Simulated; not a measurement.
**Ionisation potential and electron affinity of Te2Pd (1T monolayer)**

Wanted: ionisation potential and electron affinity of Te2Pd (1T monolayer) from density functionals and G0W0.

Program: an electronic-structure code. Level of theory: density functionals and G0W0, plane waves, PAW, Coulomb interaction cut off across the vacuum. Results are calculated unless marked as measured.

Most raw output is cut from this account.

**1. Set-up**

The cell holds 3 atoms: 1 Pd and 2 Te. Its edges and angles: a = 3.971 Å, b = 3.971 Å, c = 28.600 Å, α = 90.0°, β = 90.0°, γ = 120.0°. Vacuum lies along c.

The structure was relaxed with PBEsol. The runs that relaxed it are not among those shown. Spin-orbit coupling is left out unless a step names it. The default PAW set here is soft_2. Its files were made with PBE. The Coulomb interaction is cut off across the vacuum.

**2. PBEsol, 6×6×1 mesh**

Levels along a band path, at the cheap level, show where the edges lie and whether the meshes to come will hold them.

This step: DFT, PBEsol, plane waves, PAW.

input.yaml

```yaml
crystal:
  lattice:
    - [3.9710432562, 0.0, 0.0]
    - [-1.9855216281, 3.4390243394, 0.0]
    - [0.0, 0.0, 28.6]
  atoms:
    - { symbol: Pd, position: [0.0, 0.0, 0.5] }
    - { symbol: Te, position: [0.3333333333, 0.6666666667, 0.5475690904] }
    - { symbol: Te, position: [0.6666666667, 0.3333333333, 0.4524309096] }
  periodic: [true, true, false]
kpoints:
  mp_grid: { grid: [6, 6, 1] }
  band_path:
    path:
      - [0, 0, 0]
      - [0.5, 0, 0]
      - [0.3333333333333, 0.3333333333333, 0]
      - [0, 0, 0]
    npoints: 10
hamiltonian:
  xc: pbesol
scf:
  occupations: { method: fermi_dirac, width: 0.02 }
  n_extra_bands: 5
output:
  eigenvalues: true
  write_density: true
  write_potential: true
  elf: true
  volumetric_format: npy
```

Command:

```console
> dft run input.yaml --threads 4 --pin off --max-ram 13824MiB --backend cpu --events-out ev --progress --plain --runs-dir out
```

Wall time 3.7 s (4 threads of Arm Neoverse V1, shared host); peak memory 0.69 GiB.

Numbers from this step:

```
filled bands                    : 25
gap                             : 0.2535 eV
valence top at                  : Γ
conduction bottom at            : k = (0.200, 0.000, 0.000)
least direct gap                : 0.5562 eV
cell height                     : 28.60 Å
thickness between outer atoms   : 2.721 Å
ionisation potential (top face) : 4.635 eV
electron affinity (top face)    : 4.381 eV
```

The gap is indirect, with the least direct gap 0.30 eV higher.

Table of planar mean of the electrostatic potential energy by height above the sheet's middle:

height above the sheet's middle (Å), planar mean of the electrostatic potential energy (eV) and a bar from the least value:
```
       -6        0.0 ##############################
       -5        0.0 ##############################
       -4        0.0 ##############################
       -3       -0.6 #############################
       -2       -6.4 ################
       -1       -7.2 ##############
        0      -13.7 
        1       -7.2 ##############
        2       -6.4 ################
        3       -0.6 #############################
        4        0.0 ##############################
        5        0.0 ##############################
        6        0.0 ##############################
```

**3. HSE06, 3×3×1 mesh**

HSE06 mixes in a quarter of exact exchange at short range. Exchange couples all pairs of k points, which makes a full band path dear, so levels are read on the mesh and at chosen points.

This step: DFT, HSE06, plane waves, PAW.

input.yaml

```yaml
crystal:
  lattice:
    - [3.9710432562, 0.0, 0.0]
    - [-1.9855216281, 3.4390243394, 0.0]
    - [0.0, 0.0, 28.6]
  atoms:
    - { symbol: Pd, position: [0.0, 0.0, 0.5] }
    - { symbol: Te, position: [0.3333333333, 0.6666666667, 0.5475690904] }
    - { symbol: Te, position: [0.6666666667, 0.3333333333, 0.4524309096] }
  periodic: [true, true, false]
kpoints:
  mp_grid: { grid: [3, 3, 1] }
  band_path:
    path:
      - [0.0, 0.0, 0.0]
      - [0.5, 0.0, 0.0]
      - [0.3333333333, 0.3333333333, 0.0]
      - [0.2, 0.0, 0.0]
    npoints: 1
hamiltonian:
  xc: hse06
scf:
  occupations: { method: fixed }
  n_extra_bands: 5
  convergence: { dr2_threshold: 1.0e-10 }
output:
  eigenvalues: true
```

It took 41 s on 4 threads; peak memory 2.5 GiB.

Numbers from this step:

```
gap                             : 0.5736 eV
valence top at                  : Γ
conduction bottom at            : k = (0.200, 0.000, 0.000)
least direct gap                : 0.8552 eV
cell height                     : 28.60 Å
thickness between outer atoms   : 2.721 Å
ionisation potential (top face) : 4.709 eV
electron affinity (top face)    : 4.135 eV
exact-exchange fraction         : 0.25
```

The gap stands +0.32 eV against PBEsol.

**4. PBE0, 3×3×1 mesh**

PBE0 keeps its quarter of exact exchange at all distances, which suits crystals with ε∞ near 4 best.

This step: DFT, PBE0, plane waves, PAW.

input.yaml: that of step 3 with these lines changed.

```diff
@@ -20,3 +20,3 @@
 hamiltonian:
-  xc: hse06
+  xc: pbe0
 scf:
@@ -24,3 +24,2 @@
   n_extra_bands: 5
-  convergence: { dr2_threshold: 1.0e-10 }
 output:
```

The job ended after 43 s (4 threads; peak memory 2.4 GiB; 2.6 min of CPU time).

Numbers from this step:

```
gap                             : 1.027 eV
valence top at                  : Γ
conduction bottom at            : k = (0.200, 0.000, 0.000)
least direct gap                : 1.153 eV
ionisation potential (top face) : 5.038 eV
electron affinity (top face)    : 4.011 eV
```

The gap stands +0.77 eV against PBEsol.

**5. G0W0@PBEsol, 110 bands, 6×6×1 mesh**

G0W0 replaces the xc potential by the self-energy, built once from these orbitals. Only a window of levels is corrected, while the sums run over the empty bands that the input names.

This step: G0W0 on PBEsol, plane waves, PAW.

input.yaml

```yaml
crystal:
  lattice:
    - [3.9710432562, 0.0, 0.0]
    - [-1.9855216281, 3.4390243394, 0.0]
    - [0.0, 0.0, 28.6]
  atoms:
    - { symbol: Pd, position: [0.0, 0.0, 0.5] }
    - { symbol: Te, position: [0.3333333333, 0.6666666667, 0.5475690904] }
    - { symbol: Te, position: [0.6666666667, 0.3333333333, 0.4524309096] }
  periodic: [true, true, false]
kpoints:
  mp_grid: { grid: [6, 6, 1] }
hamiltonian:
  xc: pbesol
scf:
  occupations: { method: fixed }
gw:
  n_empty_bands: 85
  ecut_chi: 21.0
  qp_bands: [v2, c2]
  qp_kpoints: band_edges
  screening: { model: contour_deformation }
```

The job ended after 21 s (4 threads; peak memory 0.81 GiB; 77 s of CPU time).

This step gave:

* bands summed: 110
* plane waves in the screening matrix: 99
* G0W0 gap on the mesh: 0.6121 eV
* k of the valence top: 0, 0, 0
* k of the conduction bottom: 0, 0.1667, 0
* starting gap on the mesh: 0.4718 eV
* least direct G0W0 gap on the computed points: 1.126 eV

The gap on the mesh goes from 0.47 eV to 0.61 eV, a correction of +0.14 eV. Between the two edge states, bare exchange in place of the xc potential would open the gap by 3.17 eV, and correlation takes back 3.03 eV. The start differs from the 0.25 eV found before because this mesh misses an edge.

**6. G0W0@PBEsol, 266 bands, 6×6×1 mesh**

Bands and screening cutoff are moved together, since each hides the error of the other.

input.yaml: that of step 5 with these lines changed.

```diff
@@ -17,4 +17,4 @@
 gw:
-  n_empty_bands: 85
-  ecut_chi: 21.0
+  n_empty_bands: 241
+  ecut_chi: 42.0
   qp_bands: [v2, c2]
```

The job ended after 56 s (4 threads; peak memory 1.7 GiB).

Numbers from this step:

```
bands summed                                 : 266
plane waves in the screening matrix          : 235
G0W0 gap on the mesh                         : 0.7945 eV
k of the valence top                         : 0, 0, 0
k of the conduction bottom                   : 0, 0.1667, 0
starting gap on the mesh                     : 0.4718 eV
least direct G0W0 gap on the computed points : 1.247 eV
```

Against the run with 6×6×1 mesh, 85 empty bands, screening to 21 eV, the gap moves by +0.18 eV.

**7. G0W0@PBEsol, 544 bands, 6×6×1 mesh**

input.yaml: that of step 6 with these lines changed.

```diff
@@ -16,5 +16,6 @@
   occupations: { method: fixed }
+  convergence: { dr2_threshold: 1.0e-10 }
 gw:
-  n_empty_bands: 241
-  ecut_chi: 42.0
+  n_empty_bands: 519
+  ecut_chi: 70.0
   qp_bands: [v2, c2]
```

Run time: 3.7 min. Hardware: 4 threads; peak memory 3.6 GiB.

This step gave:

- bands summed: 544
- plane waves in the screening matrix: 537
- G0W0 gap on the mesh: 0.8750 eV
- k of the valence top: 0, 0, 0
- k of the conduction bottom: 0, 0.1667, 0
- starting gap on the mesh: 0.4718 eV
- least direct G0W0 gap on the computed points: 1.276 eV

Against the run with 6×6×1 mesh, 241 empty bands, screening to 42 eV, the gap moves by +0.08 eV.

**8. G0W0@PBEsol, 979 bands, 6×6×1 mesh**

input.yaml: that of step 7 with these lines changed.

```diff
@@ -16,6 +16,5 @@
   occupations: { method: fixed }
-  convergence: { dr2_threshold: 1.0e-10 }
 gw:
-  n_empty_bands: 519
-  ecut_chi: 70.0
+  n_empty_bands: 954
+  ecut_chi: 105.0
   qp_bands: [v2, c2]
```

Elapsed: 14 min, on 4 threads; peak memory 7.6 GiB.

This step gave:

| Quantity | Value |
| --- | --- |
| bands summed | 979 |
| plane waves in the screening matrix | 989 |
| G0W0 gap on the mesh | 0.9082 eV |
| k of the valence top | 0, 0, 0 |
| k of the conduction bottom | 0, 0.1667, 0 |
| starting gap on the mesh | 0.4718 eV |
| least direct G0W0 gap on the computed points | 1.273 eV |

Against the run with 6×6×1 mesh, 519 empty bands, screening to 70 eV, the gap moves by +0.03 eV.

**9. Edges on one scale**

Energies in eV below the vacuum level of the top face. Times are wall times on 4 threads of Arm Neoverse V1, shared host, good to a factor of about two.

| level | mesh | ionisation potential | electron affinity | difference | time |
| --- | --- | --- | --- | --- | --- |
| PBEsol | 6×6×1 | 4.63 | 4.38 | 0.25 | 3.7 s |
| HSE06 | 3×3×1 | 4.71 | 4.14 | 0.57 | 41 s |
| PBE0 | 3×3×1 | 5.04 | 4.01 | 1.03 | 43 s |
| G0W0@PBEsol, 110 bands | 6×6×1 | 4.10 | 3.48 | 0.61 | 21 s |
| G0W0@PBEsol, 266 bands | 6×6×1 | 4.41 | 3.62 | 0.79 | 56 s |
| G0W0@PBEsol, 544 bands | 6×6×1 | 4.70 | 3.82 | 0.87 | 3.7 min |
| G0W0@PBEsol, 979 bands | 6×6×1 | 4.87 | 3.96 | 0.91 | 14 min |

**10. Summary of results**

| Item | Value |
| --- | --- |
| PBEsol | IP 4.63 eV, EA 4.38 eV |
| HSE06 | IP 4.71 eV, EA 4.14 eV |
| PBE0 | IP 5.04 eV, EA 4.01 eV |
| G0W0@PBEsol, 979 bands (short of the band limit) | IP 4.87 eV, EA 3.96 eV |
| estimated G0W0 limit | IP 5.09 eV, EA 4.14 eV |
| known limits | not at the basis limit; coarse mesh for a sheet; no spin polarisation; d states lean on the start; no spin-orbit coupling |

**Reading.** From 110 to 979 bands the ionisation potential grows by +0.78 eV while the gap changes by +0.30 eV. A line in one over the bands estimates limits of 5.09 eV and 4.14 eV; the pair below gives 4.97 eV for the first, so the estimate is still climbing and is likely low. The 6×6×1 mesh misses a band edge: over a band path and the mesh of a run apart the PBEsol gap is 0.25 eV, so the G0W0 gap over the zone may lie about 0.22 eV below its value on the mesh. Absolute G0W0 levels, the valence edge above all, usually converge more slowly with bands than the gap, and all values hold for this one mesh. The mesh in the plane is coarse for a sheet; gap and any exciton binding can still move on denser ones. The runs have no spin polarisation. For a closed low-spin shell that is the natural state; where a d or f shell is open it is a constraint, and the gap is then not the crystal's own. With d states at the gap, one-shot GW leans hard on its start. The many-body steps are scalar-relativistic: spin-orbit coupling is not in them.

[Paths, hosts, dates, memory and timing lines, banners, echoed tables and standing remarks are left out of the program output.]

[Logs are printed without paths, hosts, clocks, repeated set-up lines and the standing remarks that a program may print on its own settings, such as how far it seeks lower states.]

[Runs of the session that timed out or met a known fault of the program may be left out.]

[Cells called generated may have been cut or substituted from an entry of the Crystallography Open Database or the Materials Project.]

[Hosts, paths, dates, database ids (printed as entryN), source tags and the programs' standing remarks are cut or masked in the printed files.]
